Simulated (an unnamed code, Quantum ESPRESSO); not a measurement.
# 1T-ZrSe2, 1 layer: response to a perpendicular field, part 4 of 6

Aim: how 1T-ZrSe2, 1 layer screens a field along its normal, and what the field does to its bands.

Quantum ESPRESSO 7.5; plane-wave DFT, LDA, GBRV ultrasoft pseudopotentials; geometry and cross-check by the unnamed code with PAW datasets.

So far. Step 6 (Self-consistent run: field 0.1 V/Å): The dipole goes from 0.0000 to 0.0361 e Å, 0.3612 e Å per V/Å. Step 7 (Potential by pp.x): The slope in the vacuum is 0.100 eV/Å for an applied 0.10 V/Å, as it should be.

## (8) SCF with pw.x: field 0.2 V/Å

f2.in

```
&control
  prefix = 'f2'
  outdir = './out'
  pseudo_dir = './pseudo'
  calculation = 'scf'
  tprnfor = .true.
  tefield = .true.
  dipfield = .true.
/
&system
  ibrav = 0
  nat = 3
  ntyp = 2
  ecutwfc = 40
  ecutrho = 200
  occupations = 'smearing'
  smearing = 'fd'
  degauss = 0.004
  edir = 3
  emaxpos = 0.97
  eopreg = 0.04
  eamp = 0.00388938
/
&electrons
  conv_thr = 1e-09
  mixing_beta = 0.4
  electron_maxstep = 120
  mixing_mode = 'plain'
  startingpot = 'file'
/
ATOMIC_SPECIES
  Se  78.9710  se_lda_v1.uspp.F.UPF
  Zr  91.2240  zr_lda_v1.uspp.F.UPF
CELL_PARAMETERS angstrom
  3.79928189058860 0.00000000000000 -0.00000000000000
  -1.89964094529430 3.29027463338790 0.00000000000000
  -0.00000000000000 0.00000000000000 20.46334616620000
ATOMIC_POSITIONS crystal
  Se  0.666666666667 0.333333333333 0.422675902602
  Zr  0.000000000000 0.000000000000 0.500000076332
  Se  0.333333333333 0.666666666667 0.577324021066
K_POINTS automatic
  12 12 1 0 0 0
```

On the command line:

```
cp -r out/f0.save out/f2.save
OMP_NUM_THREADS=1 mpirun -n 4 pw.x -nk 4 -in f2.in > f2.out
```

The program printed:

```text
[banner, memory and clock lines left out]
Program PWSCF v.7.5 starts
[...]
number of electrons       =        24.00
     number of Kohn-Sham states=           16
     kinetic-energy cutoff     =      40.0000  Ry
     charge density cutoff     =     200.0000  Ry
[...]
number of k points=    74  Fermi-Dirac smearing, width (Ry)=  0.0040
[...]
Dense  grid:    82261 G-vectors     FFT dimensions: (  36,  36, 180)
[...]
The initial density is read from file :
[...]
negative rho (up, down):  6.097E-02 0.000E+00
[...]
Starting wfcs are   21 randomized atomic wfcs
[...]
negative rho (up, down):  6.097E-02 0.000E+00
[...]
estimated scf accuracy    <       0.03940501 Ry
[...]
negative rho (up, down):  6.095E-02 0.000E+00
[...]
estimated scf accuracy    <       0.32855222 Ry
[...]
negative rho (up, down):  6.096E-02 0.000E+00
[...]
estimated scf accuracy    <       0.00108677 Ry
[...]
negative rho (up, down):  6.096E-02 0.000E+00
[...]
estimated scf accuracy    <       0.00008392 Ry
[...]
negative rho (up, down):  6.097E-02 0.000E+00
[...]
estimated scf accuracy    <       0.00001151 Ry
[...]
negative rho (up, down):  6.097E-02 0.000E+00
[...]
estimated scf accuracy    <       0.00000190 Ry
[...]
negative rho (up, down):  6.097E-02 0.000E+00
[...]
estimated scf accuracy    <       0.00000096 Ry
[...]
negative rho (up, down):  6.097E-02 0.000E+00
[...]
estimated scf accuracy    <       0.00000011 Ry
[...]
negative rho (up, down):  6.097E-02 0.000E+00
[...]
estimated scf accuracy    <       0.00000003 Ry
[...]
negative rho (up, down):  6.097E-02 0.000E+00
[...]
Computed dipole along edir(3) :
        Dipole                0.1367 Ry au,          0.3474 Debye
        Dipole field          0.0010 Ry au,
        E field amplitude [Ha a.u.]:  3.8894E-03
        Potential amp.        0.2149 Ry
        Total length         37.1233 bohr
[...]
the Fermi energy is    -1.7599 ev
!    total energy              =    -185.95243081 Ry
     estimated scf accuracy    <          7.0E-10 Ry
     smearing contrib. (-TS)   =      -0.00003993 Ry
     internal energy E=F+TS    =    -185.95239089 Ry
[...]
one-electron contribution =    -674.61740990 Ry
     hartree contribution      =     337.56064579 Ry
     xc contribution           =     -76.22002262 Ry
     ewald contribution        =     227.32532309 Ry
     electric field correction =      -0.00092724 Ry
     convergence has been achieved in  10 iterations
     negative rho (up, down):  6.097E-02 0.000E+00
[...]
Total force =     0.029478     Total SCF correction =     0.000130
[...]
```

Read from the output:

| Property | Result |
| --- | --- |
| free energy | -2530.0117 eV |
| energy at zero smearing | -2530.0114 eV |
| Fermi energy | -1.760 eV |
| dipole along the normal | 0.07233 e·Å |
| valence top, on the run's zero | -1.943 eV |
| conduction bottom, on the run's zero | -1.518 eV |
| gap by band count | 0.4258 eV |

The dipole goes from 0.0000 to 0.0723 e Å, 0.3616 e Å per V/Å.

## (9) Potential by pp.x

f2.pot.in

```
&inputpp
  prefix = 'f2'
  outdir = './out'
  filplot = 'f2.pot.dat'
  plot_num = 11
/
```

On the command line:

```
OMP_NUM_THREADS=1 mpirun -n 4 pp.x -in f2.pot.in > f2.pot.out
```

Numbers from this step:

```
slope of the potential above                                          : 0.2000 eV/Å
upper vacuum line continued to the top atoms, over the valence top    : 5.635 eV
slope of the potential below                                          : 0.2000 eV/Å
lower vacuum line continued to the bottom atoms, over the valence top : 6.049 eV
```

The slope in the vacuum is 0.200 eV/Å for an applied 0.20 V/Å, as it should be.

## (10) Band structure: field 0.2 V/Å

f2.bands.in

```
&control
  prefix = 'f2.bands'
  outdir = './out'
  pseudo_dir = './pseudo'
  calculation = 'bands'
  tefield = .true.
  dipfield = .true.
/
&system
  ibrav = 0
  nat = 3
  ntyp = 2
  ecutwfc = 40
  ecutrho = 200
  occupations = 'smearing'
  smearing = 'fd'
  degauss = 0.004
  edir = 3
  emaxpos = 0.97
  eopreg = 0.04
  eamp = 0.00388938
  nbnd = 18
/
&electrons
  conv_thr = 1e-07
  mixing_beta = 0.4
  electron_maxstep = 120
  mixing_mode = 'local-TF'
/
ATOMIC_SPECIES
  Se  78.9710  se_lda_v1.uspp.F.UPF
  Zr  91.2240  zr_lda_v1.uspp.F.UPF
CELL_PARAMETERS angstrom
  3.79928189058860 0.00000000000000 -0.00000000000000
  -1.89964094529430 3.29027463338790 0.00000000000000
  -0.00000000000000 0.00000000000000 20.46334616620000
ATOMIC_POSITIONS crystal
  Se  0.666666666667 0.333333333333 0.422675902602
  Zr  0.000000000000 0.000000000000 0.500000076332
  Se  0.333333333333 0.666666666667 0.577324021066
K_POINTS crystal_b
4
  0.0000000000 0.0000000000 0.0000000000 14
  0.5000000000 0.0000000000 0.0000000000 14
  0.3333333333 0.3333333333 0.0000000000 14
  0.0000000000 0.0000000000 0.0000000000 1
```

On the command line:

```
cp -r out/f2.save out/f2.bands.save
cp out/f2.xml out/f2.bands.xml
OMP_NUM_THREADS=1 mpirun -n 4 pw.x -nk 4 -in f2.bands.in > f2.bands.out
```

The program printed:

```text
[banner, memory and clock lines left out]
Program PWSCF v.7.5 starts
[citation notice left out]

[...]
bravais-lattice index     =            0
     lattice parameter (alat)  =       7.1796  a.u.
     unit-cell volume          =    1726.2628 (a.u.)^3
     number of atoms/cell      =            3
     number of atomic types    =            2
     number of electrons       =        24.00
     number of Kohn-Sham states=           18
     kinetic-energy cutoff     =      40.0000  Ry
     charge density cutoff     =     200.0000  Ry
     Exchange-correlation= SLA  PZ   NOGX NOGC
                           (   1   1   0   0   0   0   0)

[...]
PseudoPot. # 1 for Se read from file:
     ./pseudo/se_lda_v1.uspp.F.UPF
     Pseudo is Ultrasoft + core correction, Zval =  6.0
     Generated by new atomic code, or converted to UPF format
     Using radial grid of  877 points,  6 beta functions with:
                l(1) =   0
                l(2) =   0
                l(3) =   1
                l(4) =   1
                l(5) =   2
                l(6) =   2
     Q(r) pseudized with  8 coefficients,  rinner =    1.300   1.300   1.300
                                                       1.300   1.300

     PseudoPot. # 2 for Zr read from file:
     ./pseudo/zr_lda_v1.uspp.F.UPF
     Pseudo is Ultrasoft + core correction, Zval = 12.0
     Generated by new atomic code, or converted to UPF format
     Using radial grid of  887 points,  6 beta functions with:
                l(1) =   0
                l(2) =   0
                l(3) =   1
                l(4) =   1
                l(5) =   2
                l(6) =   2
     Q(r) pseudized with  6 coefficients,  rinner =    1.200   1.200   1.200
                                                       1.200   1.200

     atomic species   valence    mass     pseudopotential
     Se                6.00    78.97100     Se( 1.00)
     Zr               12.00    91.22400     Zr( 1.00)

     No symmetry found

[...]
number of k points=    43  Fermi-Dirac smearing, width (Ry)=  0.0040
[...]
Dense  grid:    82261 G-vectors     FFT dimensions: (  36,  36, 180)

     Smooth grid:    59033 G-vectors     FFT dimensions: (  30,  30, 160)

     The potential is recalculated from file :
     ./out/f2.bands.save/charge-density

     negative rho (up, down):  6.097E-02 0.000E+00

     Adding external electric field

     Computed dipole along edir(3) :
        Dipole                0.1367 Ry au,          0.3474 Debye
        Dipole field          0.0010 Ry au,

        E field amplitude [Ha a.u.]:  3.8894E-03
        Potential amp.        0.2149 Ry
        Total length         37.1233 bohr

     Starting wfcs are   21 randomized atomic wfcs

     Band Structure Calculation
     Davidson diagonalization with overlap

     ethr =  4.17E-10,  avg # of iterations = 56.5

     End of band structure calculation

          k = 0.0000 0.0000 0.0000 (  7367 PWs)   bands (ev):

   -51.2632 -29.3480 -29.2449 -29.2449 -14.9040 -14.0338  -5.9799  -4.4278
    -4.4278  -3.0761  -1.9433  -1.9433  -0.8895  -0.8895  -0.3111   2.3858
     2.5346   2.5346

          k = 0.0357 0.0206 0.0000 (  7379 PWs)   bands (ev):

   -51.2630 -29.3475 -29.2472 -29.2454 -14.8929 -14.0334  -5.9638  -4.4721
    -4.4212  -3.0331  -2.0793  -2.0030  -0.8543  -0.8255  -0.2781   2.3832
     2.4566   2.5237

[...]
```

Band numbers count within the set of bands kept for display. The electronic bands at the labelled points (eV, zero at the highest filled level of the SCF mesh; v1 is the highest filled band, c1 the lowest empty one):

```
  point     v4     v3     v2     v1    c1    c2    c3    c4
      Γ  -2.48  -1.13   0.00   0.00  1.05  1.05  1.63  4.33
halfway  -2.51  -2.31  -0.96  -0.78  0.79  2.15  2.40  3.61
      M  -2.52  -2.42  -1.48  -1.05  0.43  2.52  2.86  4.74
halfway  -2.47  -2.34  -2.05  -1.56  1.19  2.50  2.60  4.12
      K  -3.42  -2.11  -2.06  -1.97  1.77  2.36  2.36  4.35
halfway  -2.80  -2.10  -1.71  -0.80  1.34  1.74  2.68  3.71
      Γ  -2.48  -1.13   0.00   0.00  1.05  1.05  1.63  4.33
```

Upper empty bands that drop with the field can be states of the vacuum, held by the sawtooth; they depend on the cell's width.

Along this path the valence top lies at Γ and the conduction bottom at M.

## (11) Self-consistent run: field 0.3 V/Å

f3.in is the input of step 8 with these lines changed:

```diff
@@ -1,3 +1,3 @@
 &control
-  prefix = 'f2'
+  prefix = 'f3'
   outdir = './out'
@@ -21,3 +21,3 @@
   eopreg = 0.04
-  eamp = 0.00388938
+  eamp = 0.00583407
 /
```

On the command line:

```
cp -r out/f0.save out/f3.save
OMP_NUM_THREADS=1 mpirun -n 4 pw.x -nk 4 -in f3.in > f3.out
```

The program printed:

```text
[banner, memory and clock lines left out]
Program PWSCF v.7.5 starts
[...]
number of electrons       =        24.00
     number of Kohn-Sham states=           16
     kinetic-energy cutoff     =      40.0000  Ry
     charge density cutoff     =     200.0000  Ry
[...]
number of k points=    74  Fermi-Dirac smearing, width (Ry)=  0.0040
[...]
Dense  grid:    82261 G-vectors     FFT dimensions: (  36,  36, 180)
[...]
The initial density is read from file :
[...]
negative rho (up, down):  6.097E-02 0.000E+00
[...]
Starting wfcs are   21 randomized atomic wfcs
[...]
negative rho (up, down):  6.095E-02 0.000E+00
[...]
estimated scf accuracy    <       0.08934051 Ry
[...]
negative rho (up, down):  6.090E-02 0.000E+00
[...]
estimated scf accuracy    <       0.75911504 Ry
[...]
negative rho (up, down):  6.092E-02 0.000E+00
[...]
estimated scf accuracy    <       0.00455101 Ry
[...]
negative rho (up, down):  6.094E-02 0.000E+00
[...]
estimated scf accuracy    <       0.00051464 Ry
[...]
negative rho (up, down):  6.096E-02 0.000E+00
[...]
estimated scf accuracy    <       0.00003399 Ry
[...]
negative rho (up, down):  6.097E-02 0.000E+00
[...]
estimated scf accuracy    <       0.00000175 Ry
[...]
negative rho (up, down):  6.097E-02 0.000E+00
[...]
estimated scf accuracy    <       0.00000101 Ry
[...]
negative rho (up, down):  6.097E-02 0.000E+00
[...]
estimated scf accuracy    <       0.00000025 Ry
[...]
negative rho (up, down):  6.097E-02 0.000E+00
[...]
estimated scf accuracy    <       0.00000005 Ry
[...]
negative rho (up, down):  6.097E-02 0.000E+00
[...]
estimated scf accuracy    <       0.00000001 Ry
[...]
negative rho (up, down):  6.097E-02 0.000E+00
[...]
estimated scf accuracy    <          1.3E-09 Ry
[...]
negative rho (up, down):  6.097E-02 0.000E+00
[...]
Computed dipole along edir(3) :
        Dipole                0.2048 Ry au,          0.5207 Debye
        Dipole field          0.0015 Ry au,
        E field amplitude [Ha a.u.]:  5.8341E-03
        Potential amp.        0.3224 Ry
        Total length         37.1233 bohr
[...]
the Fermi energy is    -1.7467 ev
!    total energy              =    -185.95309486 Ry
     estimated scf accuracy    <          1.9E-10 Ry
     smearing contrib. (-TS)   =      -0.00003987 Ry
     internal energy E=F+TS    =    -185.95305498 Ry
[...]
one-electron contribution =    -674.61371193 Ry
     hartree contribution      =     337.55728791 Ry
     xc contribution           =     -76.21986940 Ry
     ewald contribution        =     227.32532309 Ry
     electric field correction =      -0.00208466 Ry
     convergence has been achieved in  12 iterations
     negative rho (up, down):  6.097E-02 0.000E+00
[...]
Total force =     0.029597     Total SCF correction =     0.000069
[...]
```

Numbers from this step:

| Item | Value |
| --- | --- |
| free energy | -2530.0207 eV |
| energy at zero smearing | -2530.0205 eV |
| Fermi energy | -1.747 eV |
| dipole along the normal | 0.1084 e·Å |
| valence top, on the run's zero | -1.930 eV |
| conduction bottom, on the run's zero | -1.504 eV |
| gap by band count | 0.4260 eV |

The dipole goes from 0.0000 to 0.1084 e Å, 0.3614 e Å per V/Å.

## (12) Electrostatic potential

f3.pot.in

```
&inputpp
  prefix = 'f3'
  outdir = './out'
  filplot = 'f3.pot.dat'
  plot_num = 11
/
```

On the command line:

```
OMP_NUM_THREADS=1 mpirun -n 4 pp.x -in f3.pot.in > f3.pot.out
```

Read from the output:

| Item | Value |
| --- | --- |
| slope of the potential above | 0.3000 eV/Å |
| upper vacuum line continued to the top atoms, over the valence top | 5.535 eV |
| slope of the potential below | 0.3000 eV/Å |
| lower vacuum line continued to the bottom atoms, over the valence top | 6.155 eV |

The slope in the vacuum is 0.300 eV/Å for an applied 0.30 V/Å, as it should be.

Each curve counts from the valence top of its own run.

The potential energy (potential at 0 V/Å) oscillates, so the rows of the table below give means over windows of 1 Å about each position, cut where the curve ends. Its maxima inside the range that stand out by 2 % of the span (Å: eV): 9.3: -4.69, 11.1: -4.69. Its minima: 8.6: -11.1, 10.2: -18.6, 11.8: -11.1.

The runs together. The potential energy by z; means over each step:

```
z (Å)  potential at 0 V/Å (eV)  potential at 0.1 V/Å (eV)  potential at 0.2 V/Å (eV)  potential at 0.3 V/Å (eV)
    0                     5.84                       5.19                       4.53                       3.88
    1                     5.84                       5.18                       4.52                       3.86
    2                     5.84                       5.28                       4.72                       4.16
    3                     5.84                       5.38                       4.92                       4.46
    4                     5.84                       5.48                       5.12                       4.76
    5                     5.84                       5.58                       5.32                       5.06
    6                     5.82                       5.66                       5.50                       5.34
    7                     5.43                       5.36                       5.29                       5.21
    8                    -1.23                      -1.25                      -1.27                      -1.29
    9                    -8.11                      -8.11                      -8.12                      -8.13
   10                    -13.8                      -13.9                      -13.9                      -13.9
   11                    -7.86                      -7.86                      -7.85                      -7.85
   12                    -7.46                      -7.45                      -7.44                      -7.43
   13                     4.16                       4.21                       4.25                       4.29
   14                     5.76                       5.88                       6.00                       6.12
   15                     5.84                       6.05                       6.27                       6.49
   16                     5.84                       6.16                       6.47                       6.79
   17                     5.84                       6.26                       6.67                       7.09
   18                     5.84                       6.36                       6.87                       7.39
   19                     5.84                       6.46                       7.07                       7.69
   20                     5.84                       6.27                       6.70                       7.14
```

(Part 4 of 6 ends here.)

[Logs are printed without paths, hosts, clocks, repeated set-up lines and the standing remarks that a program may print on its own settings, such as how far it seeks lower states.]

[Hosts, paths, dates, database ids (printed as entryN), source tags and the programs' standing remarks are cut or masked in the printed files.]

[Maps of the electrostatic potential energy from the unnamed code leave out the sawtooth potential of an applied field or a dipole correction, so their vacuum need not be flat; planar profiles and work functions include it.]
